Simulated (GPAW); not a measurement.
# Core-hole calculation of the Sn K edge in SnO2 (Pnnm), part 3 of 4

Aim: the dependence of the Sn K near-edge features of SnO2 (Pnnm) on volume.

GPAW 26.7.0; X-ray absorption from dipole matrix elements to empty bands, plane-wave PAW LDA.

So far. Step 4 (Spectrum with FCH, Sn atom 1): The energy difference (zero at 29255 eV) isn't read as a photon energy: for so heavy an absorber the terms left out (the hole's spin, the functional's error) amount to tens of eV or more. Step 6 (Spectrum with FCH, Sn atom 1): Against the first run the r.m.s. difference is 3 %. The highest intensity below 24 eV goes from 8.2 eV (1.61) to 8.4 eV (1.58).

## 7. Supercell without a hole, the energy reference

Level of this step: plane-wave PAW DFT, LDA, self-consistent field (GPAW).

The cell changes for the next run, so it gets a reference energy of its own.

The cell differs from the one that the last finished run ended in (a 5.664 → 5.723 Å, b 5.664 → 5.723 Å, c 5.728 → 5.788 Å).

The input, scf.py:

```python
import numpy as np
from ase import Atoms
from ase.parallel import parprint, paropen
from gpaw import GPAW, PW, FermiDirac, Mixer, MixerDif, setup_paths
from gpaw.test import gen
setup_paths.insert(0, '.')
gen('Sn', name='nch1s', xcname='LDA', corehole=(1, 0, 0), write_xml=True)
from gpaw.mpi import world
world.barrier()

atoms = Atoms('Sn4O8',
    cell=[[-4.73963702, 0, -3.20815942],
     [4.73963702, 0, -3.20815942],
     [0, -4.81742124, -3.20815942]],
    scaled_positions=[[0, 0, 0],
     [0.5, 0.5, 0],
     [0.75, 0.25, 0.5],
     [0.25, 0.75, 0.5],
     [0.9854065, 0.6935515, 0.321042],
     [0.4854065, 0.1935515, 0.321042],
     [0.0564485, 0.2645935, 0.178958],
     [0.5564485, 0.7645935, 0.178958],
     [0.4435515, 0.2354065, 0.821042],
     [0.9435515, 0.7354065, 0.821042],
     [0.0145935, 0.3064485, 0.678958],
     [0.5145935, 0.8064485, 0.678958]],
    pbc=True)
atoms.calc = calc = GPAW(legacy_gpaw=True, mode=PW(500, force_complex_dtype=True), xc='LDA', setups={0: 'nch1s'},
    kpts={'size': (4, 4, 4), 'gamma': True}, occupations=FermiDirac(0.02),
    charge=0, mixer=Mixer(0.1, 5, 50), maxiter=150,
    convergence={'density': 0.0001, 'eigenstates': 1e-6}, txt='scf.txt')
energy = atoms.get_potential_energy() + calc.get_reference_energy()
ef = calc.get_fermi_level()
out = dict(energy=energy, fermi=ef, forces=atoms.get_forces().tolist())
parprint(f'all-electron energy {energy:.4f} eV, Fermi level {ef:.4f} eV')
ev = np.array([[calc.get_eigenvalues(k, s) for k in range(len(calc.get_ibz_k_points()))] for s in range(calc.get_number_of_spins())])
out['homo'], out['lumo'], out['counts'] = ev[ev < ef].max(), ev[ev > ef].min(), sorted(set((ev < ef).sum((0, 2)).tolist()))
out['filled'] = (ev[:, 0] < ef).sum(1).tolist()
import json
with paropen('out.json', 'w') as f:
    json.dump(out, f)
```

Command:

```bash
$ OMP_NUM_THREADS=1 mpirun -n 4 gpaw python scf.py
```

Numbers of over 12 decimals in the logs are rounded to 6 here.

The program printed:

```text
Input parameters:
  convergence: {density: 0.0001,
                eigenstates: 1e-06}
  kpts: {gamma: True,
         size: (4, 4, 4)}
  maxiter: 150
  mixer: {backend: pulay,
          beta: 0.1,
          method: separate,
          nmaxold: 5,
          weight: 50}
  mode: {ecut: 500.0,
         force_complex_dtype: True,
         name: pw}
  occupations: {fixmagmom: False,
                name: fermi-dirac,
[...]
*s    :     0.603157
5p(2) :    -0.142200     1.024228
*p    :     0.857800
4d(10):    -0.952163     0.215312
*d    :     0.047837
--------------------------------

Diagonalizing with gridspacing h=0.050

state   all-electron     PAW
-------------------------------
5s:      -0.396843    -0.397377
5p:      -0.142200    -0.142842
4d:      -0.952163    -0.953074
*f:                    0.066259
-------------------------------
all-electron energy -687769.8526 eV, Fermi level 5.9080 eV
[key lines of the parts left out:]
Converged after 12 iterations.
Dipole moment: (-0.000000, 0.000000, 0.000000) |e|*Ang
Free energy:    -84.240825
Fermi level: 5.90803
```

Wall time 28 s (4 MPI ranks of Intel Xeon Platinum 8488C (Sapphire Rapids), shared host); peak memory 0.28 GiB.

Reference energy: -687769.853 eV with the cores included.

## 8. Spectrum with FCH, Sn atom 1

Shorter bonds are expected to push antibonding states and scattering resonances up, and longer ones down; the cell is scaled to test that.

Changed against the first core-hole run: volume scale from 1 to 0.97.

The input, xas.py:

```python
import numpy as np
from ase import Atoms
from ase.parallel import parprint, paropen
from gpaw import GPAW, PW, FermiDirac, Mixer, MixerDif, setup_paths
from gpaw.test import gen
setup_paths.insert(0, '.')
gen('Sn', name='fch1s', xcname='LDA', corehole=(1, 0, 1), write_xml=True)
from gpaw.mpi import world
world.barrier()

atoms = Atoms('Sn4O8',
    cell=[[-4.73963702, 0, -3.20815942],
     [4.73963702, 0, -3.20815942],
     [0, -4.81742124, -3.20815942]],
    scaled_positions=[[0, 0, 0],
     [0.5, 0.5, 0],
     [0.75, 0.25, 0.5],
     [0.25, 0.75, 0.5],
     [0.9854065, 0.6935515, 0.321042],
     [0.4854065, 0.1935515, 0.321042],
     [0.0564485, 0.2645935, 0.178958],
     [0.5564485, 0.7645935, 0.178958],
     [0.4435515, 0.2354065, 0.821042],
     [0.9435515, 0.7354065, 0.821042],
     [0.0145935, 0.3064485, 0.678958],
     [0.5145935, 0.8064485, 0.678958]],
    pbc=True)
atoms.calc = calc = GPAW(legacy_gpaw=True, mode=PW(500, force_complex_dtype=True), xc='LDA', setups={0: 'fch1s'},
    kpts={'size': (4, 4, 4), 'gamma': True}, occupations=FermiDirac(0.02),
    charge=0, mixer=Mixer(0.1, 5, 50), maxiter=150,
    convergence={'density': 0.0001, 'eigenstates': 1e-6}, txt='scf.txt')
energy = atoms.get_potential_energy() + calc.get_reference_energy()
ef = calc.get_fermi_level()
out = dict(energy=energy, fermi=ef, forces=atoms.get_forces().tolist())
parprint(f'all-electron energy {energy:.4f} eV, Fermi level {ef:.4f} eV')
ev = np.array([[calc.get_eigenvalues(k, s) for k in range(len(calc.get_ibz_k_points()))] for s in range(calc.get_number_of_spins())])
out['homo'], out['lumo'], out['counts'] = ev[ev < ef].max(), ev[ev > ef].min(), sorted(set((ev < ef).sum((0, 2)).tolist()))
out['filled'] = (ev[:, 0] < ef).sum(1).tolist()

from ase.units import Ha
from gpaw.xas import dipole_matrix_elements
nb = int(calc.get_number_of_electrons() / 2) + 90
top, nb = nb, nb + 8 + nb // 12
nscf = calc.fixed_density(kpts={'size': (5, 5, 5), 'gamma': True}, nbands=nb,
    convergence={'bands': top, 'eigenstates': 5e-3}, maxiter=60, txt='nscf.txt')
cell = atoms.cell.array
ops = [cell.T @ U.T @ np.linalg.inv(cell.T) for U in nscf.wfs.kd.symmetry.op_scc]
filled = [52]  # bands filled in the ground state, by spin
E = np.arange(-6, 34, 0.1)
fwhm = np.interp(E, [4, 25], [8.49, 8.49])
Y, X, zero, highest = 0, 0, 1e9, 1e9
for spin in range(nscf.get_number_of_spins()):
    wfs = nscf.wfs
    mine = wfs.bd.get_slice()  # this rank's bands
    A = dipole_matrix_elements(wfs.setups[0])
    eps = np.zeros((wfs.kd.nibzkpts, nb))
    d = np.zeros((3, A.shape[1], wfs.kd.nibzkpts, nb), complex)
    for kpt in wfs.kpt_u:
        if kpt.s == spin and 0 in kpt.P_ani:
            eps[kpt.k, mine] = kpt.eps_n * Ha
            d[:, :, kpt.k, mine] = (kpt.weight * wfs.nspins / 2) ** 0.5 * np.inner(A, kpt.P_ani[0])
    world.sum(eps)
    world.sum(d)
    T = np.einsum('amkn,bmkn->abkn', d, d.conj()).real
    T = sum(np.einsum('ai,ijkn,bj->abkn', R, T, R) for R in ops) / len(ops)
    empty = np.ones_like(eps, bool) & (np.arange(nb) >= filled[spin])
    zero, highest = min(zero, eps[empty].min()), min(highest, eps[:, top - 1].min())
    lines = [(eps, T, empty)] if spin == 0 else lines + [(eps, T, empty)]
for eps, T, empty in lines:
    f = np.einsum('aakn->akn', T).reshape(3, -1)
    x = eps.ravel() - zero
    w = np.interp(x, E, fwhm) / 2.35482
    g = np.exp(-0.5 * ((E[:, None] - x) / w) ** 2) / (w * (2 * np.pi) ** 0.5)
    Y = Y + (f * empty.ravel()) @ g.T
    X = X + (f * ~empty.ravel()) @ g.T
out.update(E=E.round(2).tolist(), xas=Y.tolist(), xes=X.tolist(), zero=zero, valid=highest - zero, nk=len(eps), nb=nb)
for i in range(0, len(E), 10):
    parprint(f'{E[i]:7.2f}', *(f'{v:10.3e}' for v in Y[:, i]))
import json
with paropen('out.json', 'w') as f:
    json.dump(out, f)
```

Command:

```bash
$ OMP_NUM_THREADS=1 mpirun -n 4 gpaw python xas.py
```

The program printed:

```text
Input parameters:
  convergence: {density: 0.0001,
                eigenstates: 1e-06}
  kpts: {gamma: True,
         size: (4, 4, 4)}
  maxiter: 150
  mixer: {backend: pulay,
          beta: 0.1,
          method: separate,
          nmaxold: 5,
          weight: 50}
  mode: {ecut: 500.0,
         force_complex_dtype: True,
         name: pw}
  occupations: {fixmagmom: False,
                name: fermi-dirac,
[...]
*d    :    -0.556882
--------------------------------

Diagonalizing with gridspacing h=0.050

state   all-electron     PAW
-------------------------------
5s:      -0.761474    -0.762236
5p:      -0.450294    -0.451667
4d:      -1.556882    -1.557625
*f:                   -0.025424
-------------------------------
all-electron energy -658520.8678 eV, Fermi level 5.5996 eV
[...]
32.00  9.309e-09  9.943e-09  7.739e-09
  33.00  8.854e-09  9.803e-09  7.472e-09
[key lines of the parts left out:]
Converged after 14 iterations.
Dipole moment: (-0.000000, 0.000000, 0.000000) |e|*Ang
Free energy:    -99.773731
Fermi level: 5.59965
```

It took 91 s on 4 MPI ranks; peak memory 0.47 GiB; 6 min of CPU time.

| E (eV) | first run | this run |
| --- | --- | --- |
| -2.0 | 0.08 | 0.08 |
| -1.0 | 0.14 | 0.13 |
| 0.0 | 0.24 | 0.22 |
| 1.0 | 0.37 | 0.35 |
| 2.0 | 0.54 | 0.52 |
| 3.0 | 0.75 | 0.73 |
| 4.0 | 0.98 | 0.95 |
| 5.0 | 1.21 | 1.18 |
| 6.0 | 1.41 | 1.37 |
| 7.0 | 1.54 | 1.52 |
| 8.0 | 1.60 | 1.59 |
| 9.0 | 1.58 | 1.58 |
| 10.0 | 1.50 | 1.51 |
| 11.0 | 1.36 | 1.38 |
| 12.0 | 1.20 | 1.23 |
| 13.0 | 1.05 | 1.08 |
| 14.0 | 0.91 | 0.94 |
| 15.0 | 0.80 | 0.83 |
| 16.0 | 0.72 | 0.75 |
| 17.0 | 0.67 | 0.69 |
| 18.0 | 0.63 | 0.65 |
| 19.0 | 0.61 | 0.62 |
| 20.0 | 0.59 | 0.60 |
| 21.0 | 0.58 | 0.59 |
| 22.0 | 0.57 | 0.58 |
| 23.0 | 0.57 | 0.58 |
| 24.0 | 0.57 | 0.57 |
| 25.0 | 0.56 | 0.57 |
| 26.0 | 0.55 | 0.56 |
| 27.0 | 0.53 | 0.54 |
| 28.0 | 0.50 | 0.52 |
| 29.0 | 0.47 | 0.49 |
| 30.0 | 0.44 | 0.45 |
| 31.0 | 0.42 | 0.43 |
| 32.0 | 0.40 | 0.40 |

The scaled spectrum changes by 2 % r.m.s. The highest intensity below 24 eV goes from 8.2 eV (1.61) to 8.4 eV (1.60).

The photon energy of the zero moves by +0.03 eV.

## 9. Reference energy of the supercell

The cell changes for the next run, so it gets a reference energy of its own.

The cell differs from the one that the last finished run ended in (a 5.723 → 5.839 Å, b 5.723 → 5.839 Å, c 5.788 → 5.905 Å).

scf.py: that of step 7 with these lines changed.

```diff
@@ -11,5 +11,5 @@
 atoms = Atoms('Sn4O8',
-    cell=[[-4.73963702, 0, -3.20815942],
-     [4.73963702, 0, -3.20815942],
-     [0, -4.81742124, -3.20815942]],
+    cell=[[-4.83541306, 0, -3.27298819],
+     [4.83541306, 0, -3.27298819],
+     [0, -4.91476911, -3.27298819]],
     scaled_positions=[[0, 0, 0],
```

Command:

```bash
$ OMP_NUM_THREADS=1 mpirun -n 4 gpaw python scf.py
```

The program printed:

```text
Input parameters:
  convergence: {density: 0.0001,
                eigenstates: 1e-06}
  kpts: {gamma: True,
         size: (4, 4, 4)}
  maxiter: 150
  mixer: {backend: pulay,
          beta: 0.1,
          method: separate,
          nmaxold: 5,
          weight: 50}
  mode: {ecut: 500.0,
         force_complex_dtype: True,
         name: pw}
  occupations: {fixmagmom: False,
                name: fermi-dirac,
[...]
*s    :     0.603157
5p(2) :    -0.142200     1.024228
*p    :     0.857800
4d(10):    -0.952163     0.215312
*d    :     0.047837
--------------------------------

Diagonalizing with gridspacing h=0.050

state   all-electron     PAW
-------------------------------
5s:      -0.396843    -0.397377
5p:      -0.142200    -0.142842
4d:      -0.952163    -0.953074
*f:                    0.066259
-------------------------------
all-electron energy -687769.1692 eV, Fermi level 4.8591 eV
[key lines of the parts left out:]
Converged after 11 iterations.
Dipole moment: (-0.000000, -0.000000, -0.000000) |e|*Ang
Free energy:    -83.557405
Fermi level: 4.85912
```

Run time: 26 s. Hardware: 4 MPI ranks; peak memory 0.29 GiB.

Reference energy: -687769.169 eV with the cores included.

## 10. Spectrum with FCH, Sn atom 1

Shorter bonds are expected to push antibonding states and scattering resonances up, and longer ones down; the cell is scaled to test that.

Changed against the first core-hole run: volume scale from 1 to 1.03.

xas.py: that of step 8 with these lines changed.

```diff
@@ -11,5 +11,5 @@
 atoms = Atoms('Sn4O8',
-    cell=[[-4.73963702, 0, -3.20815942],
-     [4.73963702, 0, -3.20815942],
-     [0, -4.81742124, -3.20815942]],
+    cell=[[-4.83541306, 0, -3.27298819],
+     [4.83541306, 0, -3.27298819],
+     [0, -4.91476911, -3.27298819]],
     scaled_positions=[[0, 0, 0],
@@ -41,3 +41,3 @@
 from gpaw.xas import dipole_matrix_elements
-nb = int(calc.get_number_of_electrons() / 2) + 90
+nb = int(calc.get_number_of_electrons() / 2) + 95
 top, nb = nb, nb + 8 + nb // 12
```

Command:

```bash
$ OMP_NUM_THREADS=1 mpirun -n 4 gpaw python xas.py
```

The program printed:

```text
Input parameters:
  convergence: {density: 0.0001,
                eigenstates: 1e-06}
  kpts: {gamma: True,
         size: (4, 4, 4)}
  maxiter: 150
  mixer: {backend: pulay,
          beta: 0.1,
          method: separate,
          nmaxold: 5,
          weight: 50}
  mode: {ecut: 500.0,
         force_complex_dtype: True,
         name: pw}
  occupations: {fixmagmom: False,
                name: fermi-dirac,
[...]
*d    :    -0.556882
--------------------------------

Diagonalizing with gridspacing h=0.050

state   all-electron     PAW
-------------------------------
5s:      -0.761474    -0.762236
5p:      -0.450294    -0.451667
4d:      -1.556882    -1.557625
*f:                   -0.025424
-------------------------------
all-electron energy -658519.2323 eV, Fermi level 4.7934 eV
[...]
32.00  9.217e-09  1.011e-08  7.797e-09
  33.00  9.199e-09  1.028e-08  7.857e-09
[key lines of the parts left out:]
Converged after 14 iterations.
Dipole moment: (-0.000000, -0.000000, -0.000000) |e|*Ang
Free energy:    -98.138260
Fermi level: 4.79339
```

Wall time 96 s (4 MPI ranks); peak memory 0.48 GiB.

| E (eV) | first run | this run |
| --- | --- | --- |
| -2.0 | 0.08 | 0.09 |
| -1.0 | 0.14 | 0.16 |
| 0.0 | 0.24 | 0.26 |
| 1.0 | 0.37 | 0.40 |
| 2.0 | 0.54 | 0.58 |
| 3.0 | 0.75 | 0.80 |
| 4.0 | 0.98 | 1.04 |
| 5.0 | 1.21 | 1.26 |
| 6.0 | 1.41 | 1.45 |
| 7.0 | 1.54 | 1.57 |
| 8.0 | 1.60 | 1.61 |
| 9.0 | 1.58 | 1.58 |
| 10.0 | 1.50 | 1.47 |
| 11.0 | 1.36 | 1.32 |
| 12.0 | 1.20 | 1.16 |
| 13.0 | 1.05 | 1.01 |
| 14.0 | 0.91 | 0.87 |
| 15.0 | 0.80 | 0.77 |
| 16.0 | 0.72 | 0.70 |
| 17.0 | 0.67 | 0.65 |
| 18.0 | 0.63 | 0.61 |
| 19.0 | 0.61 | 0.59 |
| 20.0 | 0.59 | 0.58 |
| 21.0 | 0.58 | 0.57 |
| 22.0 | 0.57 | 0.56 |
| 23.0 | 0.57 | 0.56 |
| 24.0 | 0.57 | 0.56 |
| 25.0 | 0.56 | 0.55 |
| 26.0 | 0.55 | 0.53 |
| 27.0 | 0.53 | 0.51 |
| 28.0 | 0.50 | 0.49 |
| 29.0 | 0.47 | 0.46 |
| 30.0 | 0.44 | 0.43 |
| 31.0 | 0.42 | 0.42 |
| 32.0 | 0.40 | 0.41 |

The scaled spectrum changes by 3 % r.m.s. The highest intensity below 24 eV goes from 8.2 eV (1.61) to 8.0 eV (1.61).

The photon energy of the zero moves by +0.07 eV.

## 11. Reference energy of the supercell

The cell changes for the next run, so it gets a reference energy of its own.

The cell differs from the one that the last finished run ended in (a 5.839 → 5.895 Å, b 5.839 → 5.895 Å, c 5.905 → 5.962 Å).

scf.py: that of step 9 with these lines changed.

```diff
@@ -11,5 +11,5 @@
 atoms = Atoms('Sn4O8',
-    cell=[[-4.83541306, 0, -3.27298819],
-     [4.83541306, 0, -3.27298819],
-     [0, -4.91476911, -3.27298819]],
+    cell=[[-4.88191027, 0, -3.30446116],
+     [4.88191027, 0, -3.30446116],
+     [0, -4.96202941, -3.30446116]],
     scaled_positions=[[0, 0, 0],
```

Command:

```bash
$ OMP_NUM_THREADS=1 mpirun -n 4 gpaw python scf.py
```

The program printed:

```text
Input parameters:
  convergence: {density: 0.0001,
                eigenstates: 1e-06}
  kpts: {gamma: True,
         size: (4, 4, 4)}
  maxiter: 150
  mixer: {backend: pulay,
          beta: 0.1,
          method: separate,
          nmaxold: 5,
          weight: 50}
  mode: {ecut: 500.0,
         force_complex_dtype: True,
         name: pw}
  occupations: {fixmagmom: False,
                name: fermi-dirac,
[...]
*s    :     0.603157
5p(2) :    -0.142200     1.024228
*p    :     0.857800
4d(10):    -0.952163     0.215312
*d    :     0.047837
--------------------------------

Diagonalizing with gridspacing h=0.050

state   all-electron     PAW
-------------------------------
5s:      -0.396843    -0.397377
5p:      -0.142200    -0.142842
4d:      -0.952163    -0.953074
*f:                    0.066259
-------------------------------
all-electron energy -687768.6464 eV, Fermi level 4.4576 eV
[key lines of the parts left out:]
Converged after 11 iterations.
Dipole moment: (0.000000, 0.000000, -0.000000) |e|*Ang
Free energy:    -83.034658
Fermi level: 4.45760
```

Run time: 25 s. Hardware: 4 MPI ranks; peak memory 0.3 GiB; 99 s of CPU time.

Reference energy: -687768.646 eV with the cores included.

(Continued in part 4 of 4.)

[Banner, clock and machine lines of the logs are left out without a mark of their own.]

[Logs are printed without paths, hosts, clocks, repeated set-up lines and the standing remarks that a program may print on its own settings, such as how far it seeks lower states.]

[Hosts, paths, dates, database ids (printed as entryN), source tags and the programs' standing remarks are cut or masked in the printed files.]

[Lists of maxima count a maximum above −3 eV only where it reaches 4 % of the highest in the window and stands out from its surroundings by 2 % of it (1.5 % where it reaches 55 %); shoulders and weaker maxima are passed over, and of the rest the first, up to two pre-edge ones and the few strongest are named.]
